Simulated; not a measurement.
# Simulated STM of Al(110) with every third atom of each close-packed row removed

What would an STM show on Al(110) with every third atom of each close-packed row removed at several biases?

Main program and level: unnamed code; plane-wave DFT, PBEsol, built-in PAW, in the first sound run; inputs show where later runs differ.

### 1. The structure

The cell holds 14 atoms: 14 Al. Its edges and angles: a = 4.050 Å, b = 8.591 Å, c = 22.728 Å, α = 90.0°, β = 90.0°, γ = 90.0°. Vacuum lies along c.

Coordinates:

```cif
data_structure
_symmetry_space_group_name_H-M 'P 1'
_symmetry_Int_Tables_number 1
_cell_length_a 4.0500
_cell_length_b 8.5913
_cell_length_c 22.7276
_cell_angle_alpha 90.000
_cell_angle_beta 90.000
_cell_angle_gamma 90.000
_cell_volume 790.80
loop_
_atom_site_label
_atom_site_type_symbol
_atom_site_fract_x
_atom_site_fract_y
_atom_site_fract_z
_atom_site_occupancy
Al1 Al 0.00000 0.00000 0.37400 1
Al2 Al 0.00000 0.33333 0.37400 1
Al3 Al 0.00000 0.66667 0.37400 1
Al4 Al 0.50000 0.16667 0.43700 1
Al5 Al 0.50000 0.50000 0.43700 1
Al6 Al 0.50000 0.83333 0.43700 1
Al7 Al 0.00000 0.00000 0.50000 1
Al8 Al 0.00000 0.33333 0.50000 1
Al9 Al 0.00000 0.66667 0.50000 1
Al10 Al 0.50000 0.16667 0.56300 1
Al11 Al 0.50000 0.50000 0.56300 1
Al12 Al 0.50000 0.83333 0.56300 1
Al13 Al 0.00000 0.00000 0.62600 1
Al14 Al 0.00000 0.33333 0.62600 1
```

### 2. Relaxing the slab

The structure is relaxed first, because levels and dipoles at a surface follow the positions of the outer atoms.

The input, input.yaml:

```yaml
crystal:
  lattice:
    - [4.05, 0.0, 0.0]
    - [0.0, 8.5913473914, 0.0]
    - [0.0, 0.0, 22.7275649276]
  atoms:
    - { symbol: Al, position: [0.0, 0.0, 0.3739951916] }
    - { symbol: Al, position: [0.0, 0.33333333, 0.3739951916] }
    - { symbol: Al, position: [0.0, 0.66666667, 0.3739951916] }
    - { symbol: Al, position: [0.5, 0.16666667, 0.4369975958] }
    - { symbol: Al, position: [0.5, 0.5, 0.4369975958] }
    - { symbol: Al, position: [0.5, 0.83333333, 0.4369975958] }
    - { symbol: Al, position: [0.0, 0.0, 0.5] }
    - { symbol: Al, position: [0.0, 0.33333333, 0.5] }
    - { symbol: Al, position: [0.0, 0.66666667, 0.5] }
    - { symbol: Al, position: [0.5, 0.16666667, 0.5630024042] }
    - { symbol: Al, position: [0.5, 0.5, 0.5630024042] }
    - { symbol: Al, position: [0.5, 0.83333333, 0.5630024042] }
    - { symbol: Al, position: [0.0, 0.0, 0.6260048084] }
    - { symbol: Al, position: [0.0, 0.33333333, 0.6260048084] }
kpoints:
  mp_grid: { grid: [7, 4, 1] }
hamiltonian:
  xc: pbesol
scf:
  occupations: { method: fermi_dirac, width: 0.1 }
  convergence: { dr2_threshold: 1.0e-08 }
efield:
  axis: 3
  dipole_correction: true
  ramp_position: 0.97
  ramp_width: 0.06
relax:
  f_tol: 0.015
  max_steps: 90
  constraints: [{ sites: [0, 1, 2, 3, 4, 5] }]
output:
  write_potential: true
  write_density: true
  volumetric_format: npy
```

Run with:

```sh
$ dft run input.yaml --threads 2 --pin off --max-ram 3072MiB --backend cpu --events-out ev --progress --plain --runs-dir out
```

Numbers of over 12 decimals in the logs are rounded to 6 here.

Output:

```text
Engine: dft, aarch64-unknown-linux-gnu
Pseudopotentials: kind: paw
Pseudopotential: Al, paw, valence charge 3, recommended cutoff 420 eV (normal), Al.paw
Functional definition: PBEsol
  exchange = pbesol_x
  correlation = pbesol_c
Crystal: 14 atoms, lattice volume = 790.805 Å³
Basis set: ecut = 420 eV, 15499 PW (Γ), exchange–correlation on 60×120×320 points (8 copies of the dense FFT grid, shifted against one another)
Bands: 35, of which v1, the nominal top of the filled ones, is band 21 counted from 1 (20 counted from 0)
Symmetry: 4 space group operations
Space group: Pmm2 (ITA 25), of the structure as read, at distance tolerance 9.2e-5 Å
k-points: 12 of 28
Non-local potential: Al, projectors of the file, l = 0: 2, l = 1: 2, l = 2: 1
PAW form: soft (Blöchl's): semilocal exchange-correlation on the pseudo side does not see the compensation charge
PAW frozen core: Al, regenerated for the run's functional, and the local potential with it (the file was generated under x = pbe(κ = 0.804, μ = 0.219515), c = pbe(β = 0.066725))
PAW one-centre angular grid: Al, 110 points (default); XC on 64 Gauss nodes
Initial density: superposition of atomic densities (neutral atoms: chi_scale 0, normalization atom), corrected by the library's trained network
Initial wavefunctions: pseudopotential atomic-orbital guess
Functional: x = pbesol(κ = 0.804, μ = 0.123457), c = pbesol(β = 0.046)
SCF iter   1: F=—  HF=-7338.491457 eV  |F-HF|=—  |Δ(HF+E_count)|=         —  Δρ=1.32e-3  dr2=1.28e-1  ethr=1.77e-3  p=0.005 e·Å  D=1.11e-3 V/Å  ΔV_dip=-0.03 eV  dr2_dipole=5.72e-2  V_vac-E_F(+/−)=4.05/4.08 eV  ⟨swp⟩=10.8  Hψ=2720  notcnv=0
efield: sawtooth ramp at fractional position 0.9700 (set: `efield.ramp_position`, or a place that a band, a saddle search or an elastic batch's reference lends), width 0.0600; the density the first Hamiltonian is built on has a dipole p = 0.005 e·Å; the dipole correction subtracts the counter field D = 1.11e-3 V/Å, which shifts the + side's vacuum level by -0.03 eV against the − side's; the planar-averaged density in the ramp window peaks in size at 8.5e-6 e/Å³
preconditioner: auto → LDOS  [metal: Δε(μ)=0.041 eV  Ē_g=5.860 eV  σ=0.100 eV  W_gap=0.10  n_scr=54 (ndim 8)  ℏωp=8.6 eV  f_vac=0.550  D(μ)=5.68/eV (n_scr^D=22)  β→1.0]
SCF iter   2: F=—  HF=-7338.488596 eV  |F-HF|=—  |Δ(HF+E_count)|=   2.86e-3  Δρ=3.99e-4  dr2=5.58e-3  ethr=3.04e-4  p=-0.034 e·Å  D=-7.68e-3 V/Å  ΔV_dip=0.17 eV  dr2_dipole=1.82e-3  V_vac-E_F(+/−)=4.20/4.03 eV  ⟨swp⟩=2.5  Hψ=552  notcnv=0  defer=2
SCF iter   3: F=—  HF=-7338.488892 eV  |F-HF|=—  |Δ(HF+E_count)|=   2.96e-4  Δρ=9.80e-5  dr2=2.05e-4  ethr=1.33e-5  p=-0.025 e·Å  D=-5.81e-3 V/Å  ΔV_dip=0.13 eV  dr2_dipole=5.63e-5  V_vac-E_F(+/−)=4.19/4.06 eV  ⟨swp⟩=2.8  Hψ=711  notcnv=0  defer=2
SCF iter   4: F=—  HF=-7338.488939 eV  |F-HF|=—  |Δ(HF+E_count)|=   4.70e-5  Δρ=2.21e-5  dr2=1.40e-5  ethr=4.89e-7  p=-0.027 e·Å  D=-6.10e-3 V/Å  ΔV_dip=0.14 eV  dr2_dipole=9.35e-7  V_vac-E_F(+/−)=4.20/4.06 eV  ⟨swp⟩=2.6  Hψ=723  notcnv=0  defer=2
SCF iter   5: F=—  HF=-7338.489065 eV  |F-HF|=—  |Δ(HF+E_count)|=   1.26e-4  Δρ=6.98e-6  dr2=1.42e-6  ethr=3.34e-8  p=-0.027 e·Å  D=-6.11e-3 V/Å  ΔV_dip=0.14 eV  dr2_dipole=5.83e-9  V_vac-E_F(+/−)=4.20/4.06 eV  ⟨swp⟩=2.3  Hψ=680  notcnv=0  defer=2
SCF iter   6: F=—  HF=-7338.489076 eV  |F-HF|=—  |Δ(HF+E_count)|=   1.14e-5  Δρ=1.44e-6  dr2=3.27e-8  ethr=3.39e-9  p=-0.027 e·Å  D=-6.12e-3 V/Å  ΔV_dip=0.14 eV  dr2_dipole=2.98e-9  V_vac-E_F(+/−)=4.20/4.06 eV  ⟨swp⟩=2.2  Hψ=675  notcnv=0  defer=2
SCF iter   7: F=-7338.489077 eV  HF=-7338.489077 eV  |F-HF|=7.61e-9  |Δ(HF+E_count)|=   6.52e-8  Δρ=3.18e-7  dr2=2.58e-9  ethr=2.38e-11  p=-0.027 e·Å  D=-6.13e-3 V/Å  ΔV_dip=0.14 eV  dr2_dipole=6.56e-12  V_vac-E_F(+/−)=4.20/4.06 eV  ⟨swp⟩=10.3  Hψ=2927  notcnv=0
SCF 1 converged in 7 iterations: F = -7338.489077 eV  dr2 = 2.58e-9
  greatest PAW one-centre occupation: 0.508 electrons in one spin orbital (limit 2), on the Al atom at site 12 (counted from 0), in its partial waves of l = 0
relax step   1: F+E_penalty+E_count = -7338.48907656 eV  Δ(F+E_penalty+E_count) = +0.000e0 eV  max|allowed force component| = 4.694e-1 eV/Å  Δτ_max = 0.0000 Å  (7 SCF iters, accepted)
Initial density: handed on by an earlier stage of this run
Initial wavefunctions: those handed on with the density
iter 1 solved again at ethr=1.87e-4 eV; its pass at ethr=3.10e-3 eV (dr2=7.84e-2 eV) is discarded
SCF iter   1: F=—  HF=-7338.638760 eV  |F-HF|=—  |Δ(HF+E_count)|=         —  Δρ=1.67e-3  dr2=9.28e-2  ethr=1.87e-4  p=-0.027 e·Å  D=-6.13e-3 V/Å  ΔV_dip=0.14 eV  dr2_dipole=1.24e-3  V_vac-E_F(+/−)=4.25/4.11 eV  ⟨swp⟩=1.3  Hψ=2036  notcnv=0  defer=2
efield: sawtooth ramp at fractional position 0.9700 (set: `efield.ramp_position`, or a place that a band, a saddle search or an elastic batch's reference lends), width 0.0600; the density the first Hamiltonian is built on has a dipole p = -0.027 e·Å; the dipole correction subtracts the counter field D = -6.13e-3 V/Å, which shifts the + side's vacuum level by +0.14 eV against the − side's; the planar-averaged density in the ramp window peaks in size at 9.2e-8 e/Å³
eigensolver tolerance schedule calibrated: the retry pair's looser diagonalisation under-reported the residual by θ = 0.16 (0.13/decade); ethr = c·dr2/N_el runs at the constant in force after the calibration composes with the one it found (an armed cap, an earlier calibration), c = 6.2e-2
preconditioner: auto → LDOS  [metal: Δε(μ)=0.083 eV  Ē_g=5.940 eV  σ=0.100 eV  W_gap=0.20  n_scr=54 (ndim 8)  ℏωp=8.6 eV  f_vac=0.558  D(μ)=5.70/eV (n_scr^D=22)  β→1.0]
SCF iter   2: F=—  HF=-7338.624827 eV  |F-HF|=—  |Δ(HF+E_count)|=   1.39e-2  Δρ=6.87e-4  dr2=1.63e-2  ethr=1.36e-4  p=-0.027 e·Å  D=-6.28e-3 V/Å  ΔV_dip=0.14 eV  dr2_dipole=1.00e-3  V_vac-E_F(+/−)=4.21/4.07 eV  ⟨swp⟩=2.0  Hψ=645  notcnv=0  defer=2
SCF iter   3: F=—  HF=-7338.623140 eV  |F-HF|=—  |Δ(HF+E_count)|=   1.69e-3  Δρ=1.40e-4  dr2=6.25e-4  ethr=2.39e-5  p=-0.031 e·Å  D=-7.18e-3 V/Å  ΔV_dip=0.16 eV  dr2_dipole=6.60e-7  V_vac-E_F(+/−)=4.24/4.08 eV  ⟨swp⟩=2.2  Hψ=680  notcnv=0  defer=2
SCF iter   4: F=—  HF=-7338.623087 eV  |F-HF|=—  |Δ(HF+E_count)|=   5.21e-5  Δρ=2.60e-5  dr2=1.72e-5  ethr=9.19e-7  p=-0.031 e·Å  D=-7.07e-3 V/Å  ΔV_dip=0.16 eV  dr2_dipole=6.09e-7  V_vac-E_F(+/−)=4.24/4.08 eV  ⟨swp⟩=2.7  Hψ=775  notcnv=0  defer=2
[...]
SCF iter   5: F=—  HF=-7338.633844 eV  |F-HF|=—  |Δ(HF+E_count)|=   1.42e-5  Δρ=2.15e-6  dr2=8.97e-8  ethr=3.08e-9  p=-0.031 e·Å  D=-7.08e-3 V/Å  ΔV_dip=0.16 eV  dr2_dipole=4.28e-11  V_vac-E_F(+/−)=4.24/4.08 eV  ⟨swp⟩=2.6  Hψ=754  notcnv=0  defer=3
SCF iter   6: F=-7338.633844 eV  HF=-7338.633844 eV  |F-HF|=1.73e-8  |Δ(HF+E_count)|=   8.91e-8  Δρ=5.12e-7  dr2=5.63e-9  ethr=2.38e-11  p=-0.031 e·Å  D=-7.08e-3 V/Å  ΔV_dip=0.16 eV  dr2_dipole=1.72e-10  V_vac-E_F(+/−)=4.24/4.08 eV  ⟨swp⟩=10.8  Hψ=2979  notcnv=0
SCF 3 converged in 6 iterations: F = -7338.633844 eV  dr2 = 5.63e-9
  greatest PAW one-centre occupation: 0.495 electrons in one spin orbital (limit 2), on the Al atom at site 13 (counted from 0), in its partial waves of l = 0
relax step   3: F+E_penalty+E_count = -7338.63384379 eV  Δ(F+E_penalty+E_count) = -1.064e-2 eV  max|allowed force component| = 3.056e-2 eV/Å  Δτ_max = 0.0563 Å  (6 SCF iters, accepted)
SCF iter   1: F=—  HF=-7338.634259 eV  |F-HF|=—  |Δ(HF+E_count)|=         —  Δρ=1.10e-4  dr2=5.07e-4  ethr=3.78e-6  p=-0.031 e·Å  D=-7.08e-3 V/Å  ΔV_dip=0.16 eV  dr2_dipole=4.61e-7  V_vac-E_F(+/−)=4.24/4.08 eV  ⟨swp⟩=2.0  Hψ=1029  notcnv=0  defer=3
efield: sawtooth ramp at fractional position 0.9700 (set: `efield.ramp_position`, or a place that a band, a saddle search or an elastic batch's reference lends), width 0.0600; the density the first Hamiltonian is built on has a dipole p = -0.031 e·Å; the dipole correction subtracts the counter field D = -7.08e-3 V/Å, which shifts the + side's vacuum level by +0.16 eV against the − side's; the planar-averaged density in the ramp window peaks in size at 1.0e-7 e/Å³
preconditioner: auto → LDOS  [metal: Δε(μ)=0.080 eV  Ē_g=5.939 eV  σ=0.100 eV  W_gap=0.20  n_scr=54 (ndim 8)  ℏωp=8.6 eV  f_vac=0.558  D(μ)=5.70/eV (n_scr^D=22)  β→1.0]
SCF iter   2: F=—  HF=-7338.634161 eV  |F-HF|=—  |Δ(HF+E_count)|=   9.86e-5  Δρ=4.96e-5  dr2=6.47e-5  ethr=1.21e-6  p=-0.031 e·Å  D=-7.17e-3 V/Å  ΔV_dip=0.16 eV  dr2_dipole=1.59e-6  V_vac-E_F(+/−)=4.24/4.08 eV  ⟨swp⟩=2.6  Hψ=716  notcnv=0  defer=3
SCF iter   3: F=—  HF=-7338.634230 eV  |F-HF|=—  |Δ(HF+E_count)|=   6.94e-5  Δρ=8.85e-6  dr2=2.61e-6  ethr=1.54e-7  p=-0.031 e·Å  D=-7.15e-3 V/Å  ΔV_dip=0.16 eV  dr2_dipole=5.58e-9  V_vac-E_F(+/−)=4.24/4.08 eV  ⟨swp⟩=2.4  Hψ=680  notcnv=0  defer=3
SCF iter   4: F=—  HF=-7338.634242 eV  |F-HF|=—  |Δ(HF+E_count)|=   1.17e-5  Δρ=1.61e-6  dr2=7.93e-8  ethr=6.21e-9  p=-0.031 e·Å  D=-7.15e-3 V/Å  ΔV_dip=0.16 eV  dr2_dipole=6.34e-11  V_vac-E_F(+/−)=4.24/4.08 eV  ⟨swp⟩=2.2  Hψ=692  notcnv=0  defer=3
SCF iter   5: F=-7338.634242 eV  HF=-7338.634242 eV  |F-HF|=1.43e-8  |Δ(HF+E_count)|=   7.00e-8  Δρ=4.10e-7  dr2=2.51e-9  ethr=2.38e-11  p=-0.031 e·Å  D=-7.16e-3 V/Å  ΔV_dip=0.16 eV  dr2_dipole=4.15e-11  V_vac-E_F(+/−)=4.24/4.08 eV  ⟨swp⟩=10.2  Hψ=2794  notcnv=0
SCF 4 converged in 5 iterations: F = -7338.634242 eV  dr2 = 2.51e-9
  greatest PAW one-centre occupation: 0.496 electrons in one spin orbital (limit 2), on the Al atom at site 13 (counted from 0), in its partial waves of l = 0
relax step   4: F+E_penalty+E_count = -7338.63424173 eV  Δ(F+E_penalty+E_count) = -3.979e-4 eV  max|allowed force component| = 2.161e-3 eV/Å  Δτ_max = 0.0091 Å  (5 SCF iters, accepted)
NSCF: frozen V_eff on 12 k-points
the band table was solved once a step of the walk had ended and its energy, with any forces and stress, was formed, with the checks that follow a solve (2645 applications of the Hamiltonian). They found nothing against the state; the energy, forces and stress were not computed again (output.eigenvalues in the input reference)
WARN: The input density's exchange-correlation potential varies sharply where the density is thin. Do not read a vacuum level from v_tot or v_xc, or from such a field of the output density. On a cell that repeats whose density bears no net charge and no dipole along the vacuum's axis use v_es (v_loc + v_h of the components); under efield.dipole_correction with no amplitude use v_es + v_field, which holds any external [...]
SCF converged after 5 iterations
Free energy (F): -7338.634242 eV
Harris-Foulkes:  -7338.634242 eV  (|F-HF|=1.43e-8)
Internal energy: -7338.439878 eV  (E = F + TS)
E sigma→0 (E₀):  -7338.537060 eV
Entropy (-TS):   -0.194364 eV (-13.883 meV/atom)
Fermi energy:    -0.586318 eV
Dipole field:    D = -0.007151 V/Å  (p = -0.031251 e·Å, saw-weighted, corrected)
Work function:   Φ+ = 4.2387 eV   Φ− = 4.0761 eV
Levels:          The Fermi level and band energies are counted from a zero that moves with the ramp; work functions are not
--- Per-component energies (eV) ---
  E_band       = -192.957813
  E_kinetic    = 299.486772
  E_local      = -8419.286045  (includes V_loc(G=0)·N_el)
  E_nonlocal   = 148.309692
  E_hartree    = 4110.011463
  E_xc         = -538.695757
  E_vxc        = -391.152219  (∫ρ·V_xc dr)
  E_paw        = -6365.428995  (= ΣΔE_a)
  E_vpaw       = -50.262869  (= ΣTr[D̂ρ^β])
  E_aug_tail   = -0.000034  (compensation charges beyond the density's cutoff)
  E_efield     = 0.000112  (sawtooth field / dipole correction)
  E_vefield    = -0.075648  (∫n·V_field dr)
  E_ewald      = 3426.894967
  E_core_change = 0.267946  (= ΣΔE_core)
  E_smearing   = -0.194364  (= −TS)
  E_closure    = 0.000000  (closes the sum)
  Σ components = -7338.634242   (vs F -7338.634242, Δ=0.00e0)
--- Forces (eV/Å), atoms counted from 1 ---
  atom   1  Al     0.00000000    -0.07427294     0.22838044
  atom   2  Al     0.00000000     0.07427294     0.22838044
  atom   3  Al     0.00000000     0.00000000     0.33091101
  atom   4  Al    -0.00000000     0.00000000    -0.42162898
  atom   5  Al    -0.00000000     0.11887981    -0.18336808
  atom   6  Al    -0.00000000    -0.11887981    -0.18336808
  atom   7  Al     0.00000000     0.00108533     0.00167612
  atom   8  Al    -0.00000000    -0.00108533     0.00167612
  atom   9  Al    -0.00000000     0.00000000    -0.00135353
  atom  10  Al    -0.00000000     0.00000000    -0.00169058
  atom  11  Al     0.00000000    -0.00135503    -0.00026726
  atom  12  Al    -0.00000000     0.00135503    -0.00026726
  atom  13  Al     0.00000000     0.00216089     0.00045210
  atom  14  Al    -0.00000000    -0.00216089     0.00045210
  max |Σ_I F_I| component: 1.54e-5 eV/Å
--- Band table (eV; the first three rows and the last of 12) ---
  k-point 0: bands = [... 17 lower, -1.1569, -0.9938, -0.9586, -0.8089, -0.3924, 0.3097, 0.3827, 0.6143, ... 10 higher]
  k-point 1: bands = [... 17 lower, -1.0267, -0.8363, -0.5288, -0.2293, -0.0831, 0.0865, 0.1222, 0.4782, ... 10 higher]
  k-point 2: bands = [... 17 lower, -0.8944, -0.8652, -0.7096, -0.3067, -0.1113, 0.6621, 1.0242, 1.1043, ... 10 higher]
  k-point 11: bands = [... 17 lower, -2.7052, -2.0803, -1.7010, -1.3772, -1.1106, -0.7066, 0.3204, 0.3820, ... 10 higher]
--- Relaxed structure (4 steps of the walk, 4 accepted, 0 SCFs on fresh bases) ---
  F+E_penalty+E_count = -7338.63424173 eV   max|allowed force component| = 2.161e-3 eV/Å
  atoms:
    - { symbol: Al, position: [0.0, 1.6666666697544891e-9, 0.373995] }
    - { symbol: Al, position: [0.0, 0.333333, 0.373995] }
    - { symbol: Al, position: [0.0, 0.666667, 0.373995] }
    - { symbol: Al, position: [0.5, 0.166667, 0.436998] }
    - { symbol: Al, position: [0.5, 0.500000, 0.436998] }
    - { symbol: Al, position: [0.5, 0.833333, 0.436998] }
    - { symbol: Al, position: [-3.4013450873056478e-18, -0.00661182, 0.496360] }
    - { symbol: Al, position: [-3.4013450873056486e-18, 0.339945, 0.496360] }
    - { symbol: Al, position: [1.409749983297741e-18, 0.666667, 0.501508] }
    - { symbol: Al, position: [0.5, 0.166667, 0.556683] }
    - { symbol: Al, position: [0.5, 0.503216, 0.564410] }
    - { symbol: Al, position: [0.5, 0.830117, 0.564410] }
    - { symbol: Al, position: [-9.501450560530775e-18, 0.0070974, 0.615838] }
    - { symbol: Al, position: [-9.501450560530775e-18, 0.326236, 0.615838] }
```

The job ended after 1.7 min (2 threads of Arm Neoverse N1, shared host; peak memory 0.88 GiB; 3.4 min of CPU time).

The steps of the relaxation:

```
step  energy less that of the first step (eV)  largest force component (eV/Å)
   1                                   0.0000                          0.4694
   2                                  -0.1341                          0.0910
   3                                  -0.1448                          0.0306
   4                                  -0.1452                          0.0022
```

The run keeps the 4 symmetry operations that it works with, so distortions that break them were not tested.

The atoms that moved most (Å):

```
atom     dx      dy      dz  length
Al13  0.000   0.061  -0.231   0.239
Al14  0.000  -0.061  -0.231   0.239
Al10  0.000   0.000  -0.144   0.144
 Al8  0.000   0.057  -0.083   0.100
 Al7  0.000  -0.057  -0.083   0.100
Al11  0.000   0.028   0.032   0.042
Al12  0.000  -0.028   0.032   0.042
 Al9  0.000   0.000   0.034   0.034
```

Numbers from this step:

```yaml
energy_at_zero_smearing: -7338.5371 eV
work_function_upper_face: 4.239 eV
work_function_lower_face: 4.076 eV
dipole_along_the_normal: -0.03125 e·Å
step_between_the_vacuum_levels: 0.1625 eV
```

The relaxation took 4 steps and lowered the energy by 0.15 eV; the largest force on the free atoms ends at 0.0022 eV/Å.

The work function of the upper face is 4.24 eV.

[end of part 1 of 3]

[Logs are printed without paths, hosts, clocks, repeated set-up lines and the standing remarks that a program may print on its own settings, such as how far it seeks lower states.]

[Hosts, paths, dates, database ids (printed as entryN), source tags and the programs' standing remarks are cut or masked in the printed files.]
